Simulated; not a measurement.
# Simulated STM of Au(100)-(2x1)-Li, hollow site

Wanted: filled- and empty-state images of Au(100)-(2x1)-Li, hollow site.

Calculated with an electronic-structure code; plane-wave DFT, PBE, built-in PAW, in the first sound run; inputs show where later runs differ.

**1. Set-up**

The cell holds 9 atoms: 8 Au and 1 Li. Its edges and angles: a = 5.770 Å, b = 2.885 Å, c = 24.877 Å, α = 90.0°, β = 90.0°, γ = 90.0°. Vacuum lies along c.

**2. Relaxation**

The structure is relaxed first, because levels and dipoles at a surface follow the positions of the outer atoms.

Input file input.yaml:

```yaml
crystal:
  lattice:
    - [5.7699913345, 0.0, 0.0]
    - [0.0, 2.8849956672, 0.0]
    - [0.0, 0.0, 24.8769245857]
  atoms:
    - { symbol: Au, position: [0.25, 0.5, 0.3416821067] }
    - { symbol: Au, position: [0.75, 0.5, 0.3416821067] }
    - { symbol: Au, position: [0.0, 0.0, 0.4236858123] }
    - { symbol: Au, position: [0.5, 0.0, 0.4236858123] }
    - { symbol: Au, position: [0.25, 0.5, 0.5056895179] }
    - { symbol: Au, position: [0.75, 0.5, 0.5056895179] }
    - { symbol: Au, position: [0.0, 0.0, 0.5876932235] }
    - { symbol: Au, position: [0.5, 0.0, 0.5876932235] }
    - { symbol: Li, position: [0.25, 0.5, 0.6583178933] }
kpoints:
  mp_grid: { grid: [5, 10, 1] }
hamiltonian:
  xc: pbe
scf:
  occupations: { method: fermi_dirac, width: 0.1 }
  convergence: { dr2_threshold: 1.0e-08 }
efield:
  axis: 3
  dipole_correction: true
  ramp_position: 0.97
  ramp_width: 0.06
relax:
  f_tol: 0.015
  max_steps: 90
  constraints: [{ sites: [0, 1, 2, 3] }]
output:
  write_potential: true
  write_density: true
  volumetric_format: npy
```

Run with:

```sh
dft run input.yaml --threads 4 --pin off --max-ram 6144MiB --backend cpu --events-out ev --progress --plain --runs-dir out
```

Numbers of over 12 decimals in the logs are rounded to 6 here.

The log of the run:

```text
Engine: dft, x86_64-unknown-linux-gnu
Pseudopotentials: kind: paw
Pseudopotential: Au, paw, valence charge 19, recommended cutoff 420 eV (normal), Au.paw
Pseudopotential: Li, paw, valence charge 3, recommended cutoff 420 eV (normal), Li.paw
Functional definition: PBE
  parameter kappa = 0.804
  parameter beta = 0.066725
  exchange = pbe_x(kappa = kappa, mu = beta*pi^2/3)
  correlation = pbe_c(beta = beta)
Crystal: 9 atoms, lattice volume = 414.111 Å³
Basis set: ecut = 420 eV, 8093 PW (Γ), exchange–correlation on 80×40×360 points (8 copies of the dense FFT grid, shifted against one another)
Bands: 93, of which v1, the nominal top of the filled ones, is band 78 counted from 1 (77 counted from 0)
Symmetry: 4 space group operations
Space group: Pmm2 (ITA 25), of the structure as read, at distance tolerance 7.5e-5 Å
k-points: 18 of 50
Non-local potential: Au, projectors of the file, l = 0: 3, l = 1: 2, l = 2: 2, l = 3: 1
Non-local potential: Li, projectors of the file, l = 0: 3, l = 1: 2, l = 2: 1
PAW form: soft (Blöchl's): semilocal exchange-correlation on the pseudo side does not see the compensation charge
PAW one-centre angular grid: Au, 590 points (default); XC on 64 Gauss nodes
PAW one-centre angular grid: Li, 110 points (default); XC on 64 Gauss nodes
Initial density: superposition of atomic densities (neutral atoms: chi_scale 0, normalization atom), corrected by the library's trained network
Initial wavefunctions: pseudopotential atomic-orbital guess
Functional: x = pbe(κ = 0.804, μ = 0.219515), c = pbe(β = 0.066725)
SCF iter   1: F=—  HF=-105398.373596 eV  |F-HF|=—  |Δ(HF+E_count)|=         —  Δρ=3.63e-3  dr2=9.54e-1  ethr=1.77e-3  p=0.250 e·Å  D=1.09e-1 V/Å  ΔV_dip=-2.71 eV  dr2_dipole=9.26e-2  V_vac-E_F(+/−)=2.05/4.77 eV  ⟨swp⟩=7.4  Hψ=6838  notcnv=0  defer=45
efield: sawtooth ramp at fractional position 0.9700 (set: `efield.ramp_position`, or a place that a band, a saddle search or an elastic batch's reference lends), width 0.0600; the density the first Hamiltonian is built on has a dipole p = 0.250 e·Å; the dipole correction subtracts the counter field D = 1.09e-1 V/Å, which shifts the + side's vacuum level by -2.71 eV against the − side's; the planar-averaged density in the ramp window peaks in size at 1.6e-5 e/Å³
preconditioner: auto → LDOS  [metal: Δε(μ)=0.094 eV  Ē_g=7.787 eV  σ=0.100 eV  W_gap=0.23  n_scr=80 (ndim 8)  ℏωp=17.2 eV  f_vac=0.596  D(μ)=3.68/eV (n_scr^D=20)  β→1.0]
SCF iter   2: F=—  HF=-105398.327943 eV  |F-HF|=—  |Δ(HF+E_count)|=   4.57e-2  Δρ=2.66e-3  dr2=6.22e-2  ethr=6.16e-4  p=0.263 e·Å  D=1.15e-1 V/Å  ΔV_dip=-2.86 eV  dr2_dipole=8.93e-3  V_vac-E_F(+/−)=2.26/5.12 eV  ⟨swp⟩=2.7  Hψ=2555  notcnv=0  defer=83
SCF iter   3: F=—  HF=-105398.317610 eV  |F-HF|=—  |Δ(HF+E_count)|=   1.03e-2  Δρ=8.62e-4  dr2=1.58e-2  ethr=4.01e-5  p=0.247 e·Å  D=1.08e-1 V/Å  ΔV_dip=-2.69 eV  dr2_dipole=1.94e-3  V_vac-E_F(+/−)=2.34/5.03 eV  ⟨swp⟩=2.0  Hψ=2593  notcnv=0  defer=83
SCF iter   4: F=—  HF=-105398.316327 eV  |F-HF|=—  |Δ(HF+E_count)|=   1.28e-3  Δρ=3.11e-4  dr2=3.82e-3  ethr=1.02e-5  p=0.248 e·Å  D=1.08e-1 V/Å  ΔV_dip=-2.69 eV  dr2_dipole=6.96e-4  V_vac-E_F(+/−)=2.36/5.05 eV  ⟨swp⟩=2.0  Hψ=2428  notcnv=0  defer=83
SCF iter   5: F=—  HF=-105398.316041 eV  |F-HF|=—  |Δ(HF+E_count)|=   2.86e-4  Δρ=9.02e-5  dr2=3.63e-4  ethr=2.46e-6  p=0.246 e·Å  D=1.08e-1 V/Å  ΔV_dip=-2.68 eV  dr2_dipole=1.07e-4  V_vac-E_F(+/−)=2.38/5.06 eV  ⟨swp⟩=2.2  Hψ=2324  notcnv=0  defer=83
SCF iter   6: F=—  HF=-105398.316022 eV  |F-HF|=—  |Δ(HF+E_count)|=   1.93e-5  Δρ=3.45e-5  dr2=3.39e-5  ethr=2.34e-7  p=0.245 e·Å  D=1.07e-1 V/Å  ΔV_dip=-2.67 eV  dr2_dipole=1.92e-5  V_vac-E_F(+/−)=2.39/5.06 eV  ⟨swp⟩=1.9  Hψ=1972  notcnv=0  defer=83
SCF iter   7: F=—  HF=-105398.315967 eV  |F-HF|=—  |Δ(HF+E_count)|=   5.46e-5  Δρ=1.33e-5  dr2=2.68e-6  ethr=2.19e-8  p=0.244 e·Å  D=1.07e-1 V/Å  ΔV_dip=-2.65 eV  dr2_dipole=9.31e-8  V_vac-E_F(+/−)=2.41/5.06 eV  ⟨swp⟩=2.0  Hψ=2209  notcnv=0  defer=83
SCF iter   8: F=—  HF=-105398.315672 eV  |F-HF|=—  |Δ(HF+E_count)|=   2.96e-4  Δρ=7.17e-6  dr2=4.46e-7  ethr=1.73e-9  p=0.244 e·Å  D=1.07e-1 V/Å  ΔV_dip=-2.65 eV  dr2_dipole=1.24e-10  V_vac-E_F(+/−)=2.41/5.06 eV  ⟨swp⟩=2.2  Hψ=2499  notcnv=0  defer=82
SCF iter   9: F=—  HF=-105398.315672 eV  |F-HF|=—  |Δ(HF+E_count)|=   1.29e-7  Δρ=3.01e-6  dr2=1.07e-7  ethr=2.88e-10  p=0.244 e·Å  D=1.06e-1 V/Å  ΔV_dip=-2.65 eV  dr2_dipole=4.41e-9  V_vac-E_F(+/−)=2.41/5.06 eV  ⟨swp⟩=2.1  Hψ=2416  notcnv=0  defer=82
SCF iter  10: F=-105398.315672 eV  HF=-105398.315672 eV  |F-HF|=7.63e-9  |Δ(HF+E_count)|=   3.47e-8  Δρ=7.58e-7  dr2=5.82e-9  ethr=6.45e-12  p=0.244 e·Å  D=1.06e-1 V/Å  ΔV_dip=-2.65 eV  dr2_dipole=2.34e-11  V_vac-E_F(+/−)=2.41/5.06 eV  ⟨swp⟩=8.3  Hψ=12401  notcnv=0
SCF 1 converged in 10 iterations: F = -105398.315672 eV  dr2 = 5.82e-9
  greatest PAW one-centre occupation: 1.000 electrons in one spin orbital (limit 2), on the Au atom at site 7 (counted from 0), in its partial waves of l = 0
relax step   1: F+E_penalty+E_count = -105398.31567193 eV  Δ(F+E_penalty+E_count) = +0.000e0 eV  max|allowed force component| = 7.741e-1 eV/Å  Δτ_max = 0.0000 Å  (10 SCF iters, accepted)
Initial density: handed on by an earlier stage of this run
Initial wavefunctions: those handed on with the density
iter 1 solved again at ethr=1.04e-4 eV; its pass at ethr=3.10e-3 eV (dr2=1.61e-1 eV) is discarded
SCF iter   1: F=—  HF=-105398.512444 eV  |F-HF|=—  |Δ(HF+E_count)|=         —  Δρ=5.62e-3  dr2=1.99e-1  ethr=1.04e-4  p=0.244 e·Å  D=1.06e-1 V/Å  ΔV_dip=-2.65 eV  dr2_dipole=5.48e-2  V_vac-E_F(+/−)=2.48/5.13 eV  ⟨swp⟩=1.9  Hψ=6639  notcnv=0  defer=83
efield: sawtooth ramp at fractional position 0.9700 (set: `efield.ramp_position`, or a place that a band, a saddle search or an elastic batch's reference lends), width 0.0600; the density the first Hamiltonian is built on has a dipole p = 0.244 e·Å; the dipole correction subtracts the counter field D = 1.06e-1 V/Å, which shifts the + side's vacuum level by -2.65 eV against the − side's; the planar-averaged density in the ramp window peaks in size at 1.8e-5 e/Å³
eigensolver tolerance schedule calibrated: the retry pair's looser diagonalisation under-reported the residual by θ = 0.19 (0.13/decade); ethr = c·dr2/N_el runs at the constant in force after the calibration composes with the one it found (an armed cap, an earlier calibration), c = 5.9e-2
preconditioner: auto → LDOS  [metal: Δε(μ)=0.037 eV  Ē_g=7.987 eV  σ=0.100 eV  W_gap=0.09  n_scr=80 (ndim 8)  ℏωp=17.2 eV  f_vac=0.592  D(μ)=3.52/eV (n_scr^D=18)  β→1.0]
[...]
SCF iter   5: F=—  HF=-105398.492145 eV  |F-HF|=—  |Δ(HF+E_count)|=   1.53e-4  Δρ=1.49e-4  dr2=2.93e-4  ethr=8.80e-7  p=0.227 e·Å  D=9.93e-2 V/Å  ΔV_dip=-2.47 eV  dr2_dipole=4.69e-5  V_vac-E_F(+/−)=2.60/5.07 eV  ⟨swp⟩=2.0  Hψ=2270  notcnv=0  defer=87
SCF iter   6: F=—  HF=-105398.492109 eV  |F-HF|=—  |Δ(HF+E_count)|=   3.57e-5  Δρ=3.35e-5  dr2=1.05e-5  ethr=1.89e-7  p=0.228 e·Å  D=9.95e-2 V/Å  ΔV_dip=-2.48 eV  dr2_dipole=3.15e-7  V_vac-E_F(+/−)=2.59/5.07 eV  ⟨swp⟩=2.0  Hψ=2284  notcnv=0  defer=87
SCF iter   7: F=—  HF=-105398.491752 eV  |F-HF|=—  |Δ(HF+E_count)|=   3.58e-4  Δρ=8.80e-6  dr2=8.36e-7  ethr=6.77e-9  p=0.228 e·Å  D=9.96e-2 V/Å  ΔV_dip=-2.48 eV  dr2_dipole=1.01e-7  V_vac-E_F(+/−)=2.59/5.07 eV  ⟨swp⟩=2.2  Hψ=2743  notcnv=0  defer=86
SCF iter   8: F=—  HF=-105398.491752 eV  |F-HF|=—  |Δ(HF+E_count)|=   4.20e-7  Δρ=2.92e-6  dr2=1.04e-7  ethr=5.39e-10  p=0.228 e·Å  D=9.97e-2 V/Å  ΔV_dip=-2.48 eV  dr2_dipole=1.38e-8  V_vac-E_F(+/−)=2.59/5.07 eV  ⟨swp⟩=2.8  Hψ=2885  notcnv=0  defer=86
SCF iter   9: F=—  HF=-105398.491752 eV  |F-HF|=—  |Δ(HF+E_count)|=   5.93e-8  Δρ=1.86e-6  dr2=2.95e-8  ethr=6.69e-11  p=0.228 e·Å  D=9.97e-2 V/Å  ΔV_dip=-2.48 eV  dr2_dipole=2.95e-9  V_vac-E_F(+/−)=2.59/5.07 eV  ⟨swp⟩=2.9  Hψ=2976  notcnv=0  defer=86
SCF iter  10: F=-105398.491752 eV  HF=-105398.491752 eV  |F-HF|=3.38e-9  |Δ(HF+E_count)|=   1.25e-9  Δρ=3.58e-7  dr2=7.94e-10  ethr=6.45e-12  p=0.228 e·Å  D=9.98e-2 V/Å  ΔV_dip=-2.48 eV  dr2_dipole=1.19e-10  V_vac-E_F(+/−)=2.59/5.07 eV  ⟨swp⟩=9.6  Hψ=11111  notcnv=0
SCF 3 converged in 10 iterations: F = -105398.491752 eV  dr2 = 7.94e-10
  greatest PAW one-centre occupation: 1.000 electrons in one spin orbital (limit 2), on the Au atom at site 5 (counted from 0), in its partial waves of l = 0
relax step   3: F+E_penalty+E_count = -105398.49175223 eV  Δ(F+E_penalty+E_count) = -2.030e-2 eV  max|allowed force component| = 1.518e-2 eV/Å  Δτ_max = 0.1148 Å  (10 SCF iters, accepted)
SCF iter   1: F=—  HF=-105398.492145 eV  |F-HF|=—  |Δ(HF+E_count)|=         —  Δρ=1.12e-4  dr2=5.62e-5  ethr=5.34e-7  p=0.228 e·Å  D=9.98e-2 V/Å  ΔV_dip=-2.48 eV  dr2_dipole=3.39e-8  V_vac-E_F(+/−)=2.59/5.07 eV  ⟨swp⟩=2.7  Hψ=3043  notcnv=0  defer=87
efield: sawtooth ramp at fractional position 0.9700 (set: `efield.ramp_position`, or a place that a band, a saddle search or an elastic batch's reference lends), width 0.0600; the density the first Hamiltonian is built on has a dipole p = 0.228 e·Å; the dipole correction subtracts the counter field D = 9.98e-2 V/Å, which shifts the + side's vacuum level by -2.48 eV against the − side's; the planar-averaged density in the ramp window peaks in size at 1.2e-5 e/Å³
preconditioner: auto → LDOS  [metal: Δε(μ)=0.025 eV  Ē_g=7.981 eV  σ=0.100 eV  W_gap=0.06  n_scr=80 (ndim 8)  ℏωp=17.2 eV  f_vac=0.588  D(μ)=3.60/eV (n_scr^D=18)  β→1.0]
SCF iter   2: F=—  HF=-105398.492110 eV  |F-HF|=—  |Δ(HF+E_count)|=   3.46e-5  Δρ=6.59e-5  dr2=5.45e-5  ethr=3.62e-8  p=0.228 e·Å  D=9.97e-2 V/Å  ΔV_dip=-2.48 eV  dr2_dipole=6.82e-6  V_vac-E_F(+/−)=2.59/5.07 eV  ⟨swp⟩=2.4  Hψ=3056  notcnv=0  defer=87
SCF iter   3: F=—  HF=-105398.492115 eV  |F-HF|=—  |Δ(HF+E_count)|=   4.57e-6  Δρ=1.97e-5  dr2=2.21e-6  ethr=3.52e-8  p=0.228 e·Å  D=9.97e-2 V/Å  ΔV_dip=-2.48 eV  dr2_dipole=2.49e-8  V_vac-E_F(+/−)=2.59/5.07 eV  ⟨swp⟩=2.0  Hψ=2387  notcnv=0  defer=87
SCF iter   4: F=—  HF=-105398.491793 eV  |F-HF|=—  |Δ(HF+E_count)|=   3.22e-4  Δρ=9.54e-6  dr2=7.55e-7  ethr=1.43e-9  p=0.228 e·Å  D=9.97e-2 V/Å  ΔV_dip=-2.48 eV  dr2_dipole=2.65e-8  V_vac-E_F(+/−)=2.59/5.07 eV  ⟨swp⟩=3.0  Hψ=3391  notcnv=0  defer=87
SCF iter   5: F=—  HF=-105398.491793 eV  |F-HF|=—  |Δ(HF+E_count)|=   9.47e-8  Δρ=3.62e-6  dr2=1.25e-7  ethr=4.87e-10  p=0.228 e·Å  D=9.97e-2 V/Å  ΔV_dip=-2.48 eV  dr2_dipole=1.00e-8  V_vac-E_F(+/−)=2.59/5.07 eV  ⟨swp⟩=2.1  Hψ=2249  notcnv=0  defer=87
SCF iter   6: F=-105398.491793 eV  HF=-105398.491793 eV  |F-HF|=4.03e-9  |Δ(HF+E_count)|=   8.79e-9  Δρ=8.16e-7  dr2=7.48e-9  ethr=6.45e-12  p=0.228 e·Å  D=9.97e-2 V/Å  ΔV_dip=-2.48 eV  dr2_dipole=3.22e-10  V_vac-E_F(+/−)=2.59/5.07 eV  ⟨swp⟩=8.7  Hψ=12041  notcnv=0
SCF 4 converged in 6 iterations: F = -105398.491793 eV  dr2 = 7.48e-9
relax step   4: F+E_penalty+E_count = -105398.49179264 eV  Δ(F+E_penalty+E_count) = -4.041e-5 eV  max|allowed force component| = 3.624e-3 eV/Å  Δτ_max = 0.0038 Å  (6 SCF iters, accepted)
NSCF: frozen V_eff on 18 k-points
the band table was solved once a step of the walk had ended and its energy, with any forces and stress, was formed, with the checks that follow a solve (8801 applications of the Hamiltonian). They found nothing against the state; the energy, forces and stress were not computed again (output.eigenvalues in the input reference)
SCF converged after 6 iterations
Free energy (F): -105398.491793 eV
Harris-Foulkes:  -105398.491793 eV  (|F-HF|=4.03e-9)
Internal energy: -105398.379121 eV  (E = F + TS)
E sigma→0 (E₀):  -105398.435457 eV
Entropy (-TS):   -0.112672 eV (-12.519 meV/atom)
Fermi energy:    4.387971 eV
Dipole field:    D = 0.099697 V/Å  (p = 0.228160 e·Å, saw-weighted, corrected)
Work function:   Φ+ = 2.5898 eV   Φ− = 5.0700 eV
Levels:          The Fermi level and band energies are counted from a zero that moves with the ramp; work functions are not
--- Per-component energies (eV) ---
  E_band       = -4162.433484
  E_kinetic    = 4855.925787
  E_local      = -246988.023306  (includes V_loc(G=0)·N_el)
  E_nonlocal   = 560.180091
  E_hartree    = 121257.677454
  E_xc         = -1830.782756
  E_vxc        = -2209.882635  (∫ρ·V_xc dr)
  E_paw        = -77675.136956  (= ΣΔE_a)
  E_vpaw       = -2906.714700  (= ΣTr[D̂ρ^β])
  E_aug_tail   = 0.011588  (compensation charges beyond the density's cutoff)
  E_efield     = 0.011373  (sawtooth field / dipole correction)
  E_vefield    = 10.702660  (∫n·V_field dr)
  E_ewald      = 94421.757604
  E_smearing   = -0.112672  (= −TS)
  E_closure    = 0.000000  (closes the sum)
  Σ components = -105398.491793   (vs F -105398.491793, Δ=0.00e0)
--- Forces (eV/Å), atoms counted from 1 ---
  atom   1  Au     0.00000000     0.00000000    -0.34209451
  atom   2  Au     0.00000000     0.00000000    -0.34337721
  atom   3  Au     0.01324130     0.00000000     0.34242665
  atom   4  Au    -0.01324130     0.00000000     0.34242665
  atom   5  Au     0.00000000     0.00000000     0.00362398
  atom   6  Au     0.00000000     0.00000000    -0.00285570
  atom   7  Au    -0.00118236     0.00000000    -0.00003348
  atom   8  Au     0.00118236     0.00000000    -0.00003348
  atom   9  Li     0.00000000     0.00000000    -0.00015584
  max |Σ_I F_I| component: 7.29e-5 eV/Å
--- Band table (eV; the first three rows and the last of 18) ---
  k-point 0: bands = [... 74 lower, 2.5274, 2.5321, 3.0656, 4.1130, 4.1386, 4.3416, 4.5632, 4.9501, ... 11 higher]
  k-point 1: bands = [... 74 lower, 2.3919, 2.5793, 3.5379, 4.4029, 4.4938, 4.6450, 4.9499, 5.3611, ... 11 higher]
  k-point 2: bands = [... 74 lower, 2.4920, 2.5646, 4.3402, 4.8036, 4.8894, 5.6223, 5.6285, 6.1006, ... 11 higher]
  k-point 17: bands = [... 74 lower, 4.8575, 5.1639, 5.3621, 5.6232, 5.6295, 6.1952, 6.5774, 6.7428, ... 11 higher]
--- Relaxed structure (4 steps of the walk, 4 accepted, 0 SCFs on fresh bases) ---
  F+E_penalty+E_count = -105398.49179264 eV   max|allowed force component| = 3.624e-3 eV/Å
  atoms:
    - { symbol: Au, position: [0.250000, 0.500000, 0.3416821067] }
    - { symbol: Au, position: [0.750000, 0.500000, 0.3416821067] }
    - { symbol: Au, position: [0.0, 0.0, 0.423686] }
    - { symbol: Au, position: [0.500000, 0.0, 0.423686] }
    - { symbol: Au, position: [0.250000, 0.500000, 0.509970] }
    - { symbol: Au, position: [0.750000, 0.500000, 0.509741] }
    - { symbol: Au, position: [-0.00602431, 0.0, 0.598708] }
    - { symbol: Au, position: [0.506024, 0.0, 0.598708] }
    - { symbol: Li, position: [0.250000, 0.500000, 0.661498] }
```

It took 45 s on 4 threads of Intel Xeon Platinum 8488C (Sapphire Rapids), shared host; peak memory 1.3 GiB.

Step by step:

```
step  energy less that of the first step (eV)  largest force component (eV/Å)
   1                                   0.0000                          0.7741
   2                                  -0.1558                          0.2641
   3                                  -0.1761                          0.0152
   4                                  -0.1761                          0.0036
```

The run keeps the 4 symmetry operations that it works with, so distortions that break them were not tested.

The atoms that moved most (Å):

```
atom      dx     dy     dz  length
 Au8   0.035  0.000  0.274   0.276
 Au7  -0.035  0.000  0.274   0.276
 Au5   0.000  0.000  0.106   0.106
 Au6   0.000  0.000  0.101   0.101
 Li9   0.000  0.000  0.079   0.079
```

Numbers from this step:

```
energy at zero smearing        : -105398.4355 eV
work function, upper face      : 2.590 eV
work function, lower face      : 5.070 eV
dipole along the normal        : 0.2282 e·Å
step between the vacuum levels : -2.480 eV
```

The relaxation took 4 steps and lowered the energy by 0.18 eV; the largest force on the free atoms ends at 0.0036 eV/Å.

The work function of the upper face is 2.59 eV.

(Part 1 of 3 ends here.)

[Logs are printed without paths, hosts, clocks, repeated set-up lines and the standing remarks that a program may print on its own settings, such as how far it seeks lower states.]

[Hosts, paths, dates, database ids (printed as entryN), source tags and the programs' standing remarks are cut or masked in the printed files.]
